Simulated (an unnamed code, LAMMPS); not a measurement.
# Amorphous 63SiO2-37Rb2O (mol %) (105 atoms): a short ab initio trajectory, part 3 of 3

How do the atoms of amorphous 63SiO2-37Rb2O (mol %) (105 atoms) move, and what local order do they keep?

unnamed code; Kohn-Sham DFT, LDA, PAW (set soft_2), plane waves.

The cell: 22 Si, 26 Rb and 57 O. The quench rate of 30 K/ps is orders of magnitude faster than experiment. The starting topology of bonds comes from the classical model. The Brillouin zone is sampled at Γ only, in a cell whose shortest periodic width is 12 Å.

So far. Step 4 (Dynamics at 400 K): Over the second half of 172 fs the temperature averages 415 K with swings of 18 K r.m.s. From first frame to last Rb has the largest mean square displacement, 0.16 Å² at the end; the farthest move is 0.79 Å. The count of bonds goes from 242 in the first frame to 253 in the last, by one set of cutoffs: 13 pairs passed out of them and 24 came within. The run spans 0.17 ps, too short for its means to be equilibrium values.

### 6. Single point at the last frame

The last frame is solved once more, with the analyses that the dynamics left out.

Input file input.yaml:

```yaml
crystal:
  lattice:
    - [12.14687, 0.0, 0.0]
    - [0.0, 12.14687, 0.0]
    - [0.0, 0.0, 12.14687]
  atoms:
    - { symbol: Si, position: [0.29188, 0.42565, 0.20773] }
    - { symbol: Si, position: [0.15171, 0.66021, 0.86102] }
    - { symbol: Si, position: [0.71955, 0.09719, 0.73312] }
    - { symbol: Si, position: [0.84355, 0.9882, 0.92986] }
    - { symbol: Si, position: [0.2198, 0.00294, 0.74523] }
    - { symbol: Si, position: [0.71943, 0.68171, 0.65246] }
    - { symbol: Si, position: [0.38834, 0.08445, 0.22456] }
    - { symbol: Si, position: [0.46482, 0.29367, 0.08568] }
    - { symbol: Si, position: [0.32504, 0.58273, 0.42336] }
    - { symbol: Si, position: [0.66418, 0.91429, 0.56582] }
    - { symbol: Si, position: [0.1596, 0.59958, 0.10487] }
    - { symbol: Si, position: [0.70873, 0.32486, 0.17305] }
    - { symbol: Si, position: [0.96188, 0.55559, 0.27153] }
    - { symbol: Si, position: [0.18419, 0.98118, 0.10074] }
    - { symbol: Si, position: [0.92861, 0.79512, 0.76067] }
    - { symbol: Si, position: [0.06179, 0.11302, 0.91077] }
    - { symbol: Si, position: [0.07851, 0.62037, 0.48705] }
    - { symbol: Si, position: [0.97362, 0.34331, 0.42168] }
    - { symbol: Si, position: [0.8783, 0.49786, 0.59932] }
    - { symbol: Si, position: [0.31755, 0.8552, 0.92296] }
    - { symbol: Si, position: [0.73338, 0.58383, 0.16345] }
    - { symbol: Si, position: [0.09028, 0.86242, 0.58226] }
    - { symbol: Rb, position: [0.21102, 0.43004, 0.62916] }
    - { symbol: Rb, position: [0.50872, 0.12388, 0.54497] }
    - { symbol: Rb, position: [0.66506, 0.7884, 0.89012] }
    - { symbol: Rb, position: [0.73037, 0.24686, 0.46896] }
    - { symbol: Rb, position: [0.55347, 0.99756, 0.0304] }
    - { symbol: Rb, position: [0.94429, 0.78067, 0.06778] }
    - { symbol: Rb, position: [0.92585, 0.52283, 0.90867] }
    - { symbol: Rb, position: [0.42399, 0.1417, 0.82528] }
    - { symbol: Rb, position: [0.47293, 0.5684, 0.94639] }
    - { symbol: Rb, position: [0.87753, 0.82721, 0.36101] }
    - { symbol: Rb, position: [0.12956, 0.13195, 0.3331] }
    - { symbol: Rb, position: [0.67432, 0.06355, 0.27567] }
    - { symbol: Rb, position: [0.29858, 0.306, 0.42727] }
    - { symbol: Rb, position: [0.55575, 0.46943, 0.32927] }
    - { symbol: Rb, position: [0.18536, 0.81319, 0.3245] }
    - { symbol: Rb, position: [0.57134, 0.77359, 0.36682] }
    - { symbol: Rb, position: [0.61322, 0.43035, 0.64596] }
    - { symbol: Rb, position: [0.92984, 0.09529, 0.16399] }
    - { symbol: Rb, position: [0.41392, 0.74694, 0.16634] }
    - { symbol: Rb, position: [0.20917, 0.3788, 0.91637] }
    - { symbol: Rb, position: [0.79664, 0.27516, 0.89875] }
    - { symbol: Rb, position: [0.91005, 0.0567, 0.53744] }
    - { symbol: Rb, position: [0.02738, 0.34862, 0.11182] }
    - { symbol: Rb, position: [0.37782, 0.697, 0.66094] }
    - { symbol: Rb, position: [0.35074, 0.93124, 0.46421] }
    - { symbol: Rb, position: [0.00777, 0.27297, 0.69653] }
    - { symbol: O, position: [0.13823, 0.0669, 0.01014] }
    - { symbol: O, position: [0.53197, 0.91417, 0.57009] }
    - { symbol: O, position: [0.2131, 0.70447, 0.15616] }
    - { symbol: O, position: [0.40016, 0.51017, 0.50453] }
    - { symbol: O, position: [0.82405, 0.72263, 0.73954] }
    - { symbol: O, position: [0.72264, 0.45158, 0.20086] }
    - { symbol: O, position: [0.19396, 0.56108, 0.47271] }
    - { symbol: O, position: [0.26533, 0.05188, 0.18362] }
    - { symbol: O, position: [0.81922, 0.28089, 0.11611] }
    - { symbol: O, position: [0.76759, 0.60278, 0.03519] }
    - { symbol: O, position: [0.20946, 0.33767, 0.24562] }
    - { symbol: O, position: [0.60594, 0.16153, 0.71261] }
    - { symbol: O, position: [0.26933, 0.89091, 0.04459] }
    - { symbol: O, position: [0.31859, 0.52319, 0.29628] }
    - { symbol: O, position: [0.01448, 0.64703, 0.36891] }
    - { symbol: O, position: [0.5988, 0.31275, 0.08095] }
    - { symbol: O, position: [0.97937, 0.42804, 0.31314] }
    - { symbol: O, position: [0.10441, 0.61778, 0.9821] }
    - { symbol: O, position: [0.87161, 0.45354, 0.72276] }
    - { symbol: O, position: [0.84595, 0.61979, 0.24527] }
    - { symbol: O, position: [0.07102, 0.93868, 0.47943] }
    - { symbol: O, position: [0.44243, 0.81748, 0.93253] }
    - { symbol: O, position: [0.03803, 0.73118, 0.81211] }
    - { symbol: O, position: [0.26717, 0.09772, 0.66973] }
    - { symbol: O, position: [0.09754, 0.32547, 0.47629] }
    - { symbol: O, position: [0.82761, 0.16303, 0.70972] }
    - { symbol: O, position: [0.36486, 0.7081, 0.40093] }
    - { symbol: O, position: [0.7205, 0.79084, 0.57375] }
    - { symbol: O, position: [0.62965, 0.65386, 0.20874] }
    - { symbol: O, position: [0.04079, 0.55393, 0.16502] }
    [... 21 atom lines left out ...]
    - { symbol: O, position: [0.61427, 0.64162, 0.71376] }
    - { symbol: O, position: [0.72011, 0.95369, 0.45038] }
    - { symbol: O, position: [0.70963, 0.97115, 0.67682] }
    - { symbol: O, position: [0.77872, 0.57904, 0.57298] }
    - { symbol: O, position: [0.88864, 0.88232, 0.85122] }
    - { symbol: O, position: [0.73872, 0.04906, 0.86651] }
kpoints:
  mp_grid: { grid: [1, 1, 1] }
hamiltonian:
  xc: lda
scf:
  occupations: { method: fermi_dirac, width: 0.05 }
output:
  forces: true
  stress: true
  populations: true
  dos:
    method: { smearing: { sigma: 0.08 } }
    de: 0.1
    projected: { site_lists: { O: [O], Rb: [Rb], Si: [Si] } }
  eigenvalues: true
  write_density: true
  write_potential: true
  volumetric_format: npy
```

Launch:

```bash
> dft run input.yaml --threads 4 --pin off --max-ram 8192MiB --backend cpu --events-out ev --progress --plain --runs-dir out
```

The program printed:

```text
[...]
Crystal: 105 atoms, lattice volume = 1792.228 Å³
Basis set: ecut = 420 eV, 35033 PW (Γ)
Bands: 437, of which v1, the nominal top of the filled ones, is band 332 counted from 1 (331 counted from 0)
Symmetry: 1 space group operations
[...]
k-points: 1
[...]
SCF iter   1: F=—  HF=-127589.190290 eV  |F-HF|=—  |Δ(HF+E_count)|=         —  Δρ=1.20e-2  dr2=2.39e0  ethr=1.77e-3  ⟨swp⟩=6.0  Hψ=1985  notcnv=0  defer=91
[...]
SCF iter  10: F=-127588.541694 eV  HF=-127588.541694 eV  |F-HF|=2.22e-8  |Δ(HF+E_count)|=   7.05e-8  Δρ=1.45e-6  dr2=6.21e-8  ethr=1.51e-11  ⟨swp⟩=19.0  Hψ=4226  notcnv=0
SCF 1 converged in 10 iterations: F = -127588.541694 eV  dr2 = 6.21e-8
[...]
SCF converged after 10 iterations
Free energy (F): -127588.541694 eV
[...]
Internal energy: -127588.541694 eV  (E = F + TS)
E sigma→0 (E₀):  -127588.541694 eV
Fermi energy:    5.840349 eV
[...]
--- Forces (eV/Å), atoms counted from 1 ---
  atom   1  Si     0.14110655     1.51970516    -0.35975571
  atom   2  Si    -1.78777966     1.22967158    -2.12359533
  atom   3  Si    -0.70984335    -1.80579116     1.06120009
  atom   4  Si    -2.87203531    -2.46444377    -0.43398898
  atom   5  Si    -0.34997347     1.17378959    -1.45920167
  atom   6  Si     2.97212246     0.48760657    -0.72765666
  atom   7  Si     1.52170818    -1.33824167     0.13474137
  atom   8  Si     0.47576848     0.77571718    -2.14399355
  atom   9  Si     0.34354207    -0.21056584    -1.30607736
  atom  10  Si    -0.57327237    -0.41948953    -0.80807210
  atom  11  Si    -0.68351340     0.89391627     1.28416394
  atom  12  Si    -1.37165037    -1.82474113    -0.01715879
  atom  13  Si     0.54968994     0.52525708     1.74531069
  atom  14  Si    -1.04597405    -1.09053340     1.34821400
[...]
atom 104  O     -0.47789937     1.22228363     1.39332131
  atom 105  O      0.10628313     0.35365550    -0.24331596
  max |Σ_I F_I| component: 1.04e-4 eV/Å
--- Stress (GPa, compression-positive) ---
       -1.547797       0.894529       0.524793
        0.894529       0.006534       0.968605
        0.524793       0.968605      -0.807745
  P = ⅓ Tr σ = -0.7830 GPa (-7.830 kbar)
--- Band table (eV) ---
[...]
--- Löwdin populations: 105 sites ---
  site symbol       q [e]
     0     Si      2.4203
     1     Si      2.4182
     2     Si      2.5005
[...]
104      O      6.8197
  spilling = 0.011311 (of n_electrons = 664.000000)
```

The job ended after 30 s (4 threads of Arm Neoverse V2, shared host; peak memory 2.2 GiB; 1.9 min of CPU time).

The run gave:

```yaml
free_energy: -127588.5417 eV
free_energy_per_atom: -1215.1290 eV/atom
scf_cycles: 10
pressure: -0.783 GPa
r_m_s_force_component: 0.852 eV/Å
longest_force: 3.809 eV/Å
fermi_energy: 5.84 eV
spacing_of_highest_filled_and_lowest_empty_level: 2.792 eV
spilling_of_the_projection: 0.01131
```

Neighbours are counted within 3.62 Å (O-Rb), 2.12 Å (O-Si), the cutoffs taken from the dynamics.

Length of the force by element and coordination:

```
element  coordination  atoms  mean length of the force (eV/Å)  spread  least   most
      O           all     57                             1.29   0.694  0.261   3.25
      O             3     10                             1.71   0.890  0.479   3.25
      O             4     22                             1.34   0.497  0.676   3.02
      O             5     16                            0.983   0.665  0.261   2.87
      O             6      8                             1.28   0.672  0.270   2.60
      O             7      1                             1.00       0   1.00   1.00
     Rb           all     26                            0.563   0.250  0.261   1.33
     Rb             4      1                            0.672       0  0.672  0.672
     Rb             5      6                            0.594   0.247  0.274  0.935
     Rb             6      9                            0.627   0.314  0.261   1.33
     Rb             7      5                            0.560   0.132  0.407  0.791
     Rb             8      3                            0.430   0.165  0.282   0.66
     Rb             9      2                            0.339  0.0316  0.307  0.371
     Si           all     22                             1.97   0.697  0.738   3.81
```

Löwdin charges by element and coordination (they lack the spilled electrons, 0.072 e an atom on average):

```
element  coordination  atoms  mean charge (e)  spread   least    most
      O           all     57           -0.877  0.0885   -1.02  -0.765
      O             3     10           -0.788  0.0154  -0.821  -0.765
      O             4     22           -0.867  0.0821   -1.02  -0.786
      O             5     16           -0.900  0.0822  -0.987   -0.79
      O             6      8           -0.955  0.0608   -1.00  -0.797
      O             7      1            -1.02       0   -1.02   -1.02
     Rb           all     26            0.880  0.0072   0.865   0.892
     Rb             4      1            0.871       0   0.871   0.871
     Rb             5      6            0.880  0.0041   0.872   0.884
     Rb             6      9            0.882  0.0054   0.874   0.890
     Rb             7      5            0.879   0.011   0.865   0.892
     Rb             8      3            0.881  0.0071   0.876   0.892
     Rb             9      2            0.877   0.006   0.871   0.883
     Si           all     22             1.57  0.0519    1.49    1.68
```

States in the cell by windows of 1 eV, zero at the Fermi level; the larger projections on atomic orbitals stand beside the total:

```
from (eV)  to (eV)  total   O p  Si p  Rb s   O s  Rb p
      -18      -17   31.3   0.6   4.1   0.6  24.4   0.4
      -17      -16    1.8   0.0   0.3   0.0   1.4   0.0
      -16      -13    0.0   0.0   0.0   0.0   0.0   0.0
      -13      -12    7.2   0.1   0.0   0.0   0.0   7.0
      -12      -11   59.6   5.5   0.7   0.3   0.5  51.0
      -11      -10   95.6   8.6   1.2   0.4   1.0  82.6
      -10       -9   21.6   9.6   1.5   0.0   0.8   7.9
       -9       -8   19.6  14.2   3.3   0.0   0.5   0.6
       -8       -7   14.3  10.8   2.6   0.0   0.2   0.3
       -7       -6   22.2  17.3   2.3   0.1   1.3   0.5
       -6       -5   47.4  38.7   3.5   0.4   2.3   0.9
       -5       -4   63.0  54.7   2.7   0.7   1.9   1.1
       -4       -3   55.8  50.6   1.5   0.7   0.8   0.8
       -3       -2   66.6  61.0   1.9   0.6   0.4   1.0
       -2       -1   25.1  23.7   0.3   0.1   0.0   0.3
       -1        1    0.0   0.0   0.0   0.0   0.0   0.0
        1        2    2.0   0.0   0.0   1.5   0.3   0.0
        2        3    6.4   0.4   0.1   4.1   0.4   0.1
        3        4   22.9   1.5   1.7   9.0   1.4   0.3
        4        5   49.5   3.0   6.7   8.3   2.3   0.2
```

The curve was stored every 0.10 eV, coarse against its broadening of 0.08 eV, so these counts are rough.

Between -26 and -18 eV lie 81 more states.

The stored curve holds about 613 of the 664 electrons; the rest, give or take the few that broadening carries across the Fermi level, lie in deeper levels below its range.

The levels nearest the highest filled one (over half full), pooled over k-points and spins:

```
level less the highest filled one (eV)  occupation
                                -0.260           2
                                -0.249           2
                                -0.196           2
                               -0.0929           2
                               -0.0444           2
                                     0           2
                                  2.79           0
                                  3.77           0
                                  4.03           0
                                  4.15           0
                                  4.49           0
                                  4.70           0
```

Valence density in the ac plane at fractional y = 0.568, with atoms of Si and Rb and O within 0.2 Å of it. It is the smooth field of the valence electrons, not physical close to the nuclei.

Ten steps, logarithmic in the rise over the least value, from '0' (0.0 e/Å³) to '9' (6.3 e/Å³), each cell a mean:
```
3357653100002467776310012444334554
3345432100002477776310001111256776
3222332211001356664200000000256776
2112345542100123332000000000134554
0012478874100000000011100000011221
0002479974200000001233210000111100
0001357753100000001344321111111100
1100122221001100001234322222222111
5421001100001110000122223455432345
9752111110011221000001125899743469
9853334321123443100000125899743479
6644578864345664210000013565422246
3334589975345654210000000121100122
3333468764223432100000000000000012
4432233333433321112211000000000123
4421001124665311123321000001112234
4321000135776311123322110113444333
4431100124665310011222222235666422
6764211112332100001233433345665434
8996432222110000000123442234443235
7986434443210000000112333333211124
4554334554210000000001234565310012
1234444443210012221000135787421001
1356643221001246654200125787422221
```
Columns run along a (12.1 Å), rows up along c (12.1 Å). Atoms in or near the plane, at fractional coordinates: Si at (0.33, 0.42), Si at (0.96, 0.27), Si at (0.73, 0.16), Rb at (0.47, 0.95), O at (0.19, 0.47), O at (0.04, 0.17), O at (0.20, 0.77), O at (0.00, 0.57), O at (0.78, 0.57).

Electrostatic potential energy in the ac plane at fractional y = 0.568, with atoms of Si and Rb and O within 0.2 Å of it. With pseudopotentials it is smooth inside the atoms' cores, unlike the true potential.

Values in eV, 13 rows by 16 columns, each cell a mean:
```
  5  -1   3   7   8   6 -14 -47 -33   4   9  10   9   6 -17 -15
  4   5   3   6   9   7   0 -19  -8   6   9  10   9   4 -23 -20
  8   8  -8 -26   7   9   7   6   7   9  10  10  10   9   6   6
 10  10   3  -9   8   8   7   8   9   9   9   8   9   9   9  10
  4  10   9   9   8   7   7   8   9   8   7   6  -1   1   0   3
-30   1   6   7   8   8   9  10  10   8   8   1 -36 -12  -3 -22
 -9 -23 -19 -30  -5 -13  -2   9  10   8   9  10   6   8   8   5
  3  -1  -1  -8 -23 -44  -7   8   7   7   8   9  10  10   9   7
 -2   8  10   9   0 -11   5   7   4   4   8   9  10   9  -1 -16
-17   7   9  10   5  -1  10   9   7   8   8   3   4  -4 -17 -45
-31 -14  -4   2   9   9   9   9  10  10   1 -37 -28   2   4  -4
 -5 -11 -40 -19   6   9   8   8   8   9   5 -17 -14   7  10   9
  8   0  -8   0   8   8   3 -10  -2   7  10   3 -19   7   8   7
```
Columns run along a (12.1 Å; values clipped at the 3rd and 97th percentile), rows up along c (12.1 Å). Atoms in or near the plane, at fractional coordinates: Si at (0.33, 0.42), Si at (0.96, 0.27), Si at (0.73, 0.16), Rb at (0.47, 0.95), O at (0.19, 0.47), O at (0.04, 0.17), O at (0.20, 0.77), O at (0.00, 0.57), O at (0.78, 0.57).

Mean Löwdin charges: O -0.88, Rb +0.88, Si +1.57 e (they miss 1.1 % of the electrons, so they add up to more than the cell's charge). The largest share in the top eV of filled states is O p (96 % of the projected weight), and in the lowest eV of empty states Rb s (78 % of the projected weight).

The surroundings of Si4, which bears the longest force, nearest first, numbered as they follow in the input and with coordinates relative to it.

```
atom      x      y      z  distance (Å)  bonds  Löwdin charge (e)     Fx     Fy  Fz (eV/Å)
 Si4   0.00   0.00   0.00          0.00      4               1.57  -2.87  -2.46      -0.43
 O94   1.24   0.95   0.19          1.57      4              -0.81  -1.13   0.26       0.31
 O88  -0.64  -0.60   1.37          1.63      6              -0.96   0.82   0.88      -0.83
O105  -1.27   0.74  -0.77          1.66      5              -0.82   0.11   0.35      -0.24
O104   0.55  -1.29  -0.96          1.69      4              -0.81  -0.48   1.22       1.39
Si16   2.65   1.52  -0.23          3.06      4               1.63   1.43   0.02       0.48
 Si3  -1.51   1.32  -2.39          3.12      4               1.50  -0.71  -1.81       1.06
Rb28   1.22  -2.52   1.68          3.26      9               0.88   0.05  -0.30      -0.05
Si15   1.03  -2.35  -2.06          3.29      4               1.68   2.37   0.94       0.51
Rb25  -2.17  -2.43  -0.48          3.29      8               0.88   0.01  -0.05       0.28
Rb40   1.05   1.30   2.84          3.30      6               0.87  -0.40   0.09       0.20
```

The column of bonds counts only the pairs O-Rb within 3.62 Å, O-Si within 2.12 Å; other neighbours, such as metal atoms beside each other in a compound, aren't counted, and periodic images can show an atom twice.

### 7. Outcome

```json
{"mean temperature, second half": "415.4 K", "temperature swing, second half": "17.61 K", "free energy per atom": "-1215.1290 eV/atom", "pressure": "-0.783 GPa", "r.m.s. force component": "0.852 eV/Å", "gap (highest filled to lowest empty level)": "2.792 eV", "wall time of the 3 DFT runs": "35 min"}
```

**Reading.** Over the second half of 172 fs the temperature averages 415 K with swings of 18 K r.m.s. The count of bonds goes from 242 in the first frame to 253 in the last, by one set of cutoffs: 13 pairs passed out of them and 24 came within. The run spans 0.17 ps, too short for its means to be equilibrium values. Counting bonds as in the table, 39 % of O atoms have 4, 35 % of Rb atoms have 6 and all Si atoms have 4 bonded neighbours. 54 % of the oxygens bridge two formers (Si) and 46 % are non-bridging. The highest filled and lowest empty levels differ by 2.79 eV (at Γ alone); a local or semilocal functional tends to put such gaps too low. In a disordered cell it changes from sample to sample, and tail or defect levels can set it.

What to keep in mind: The network of bonds at the start is that of the classical potential that made the cell; in DFT 13 of its 242 bonded pairs passed out of the cutoffs and 24 came within them. The pressure of a single frame lacks the kinetic term, about 0.34 GPa here.

[Logs are printed without paths, hosts, clocks, repeated set-up lines and the standing remarks that a program may print on its own settings, such as how far it seeks lower states.]

[Hosts, paths, dates, database ids (printed as entryN), source tags and the programs' standing remarks are cut or masked in the printed files.]
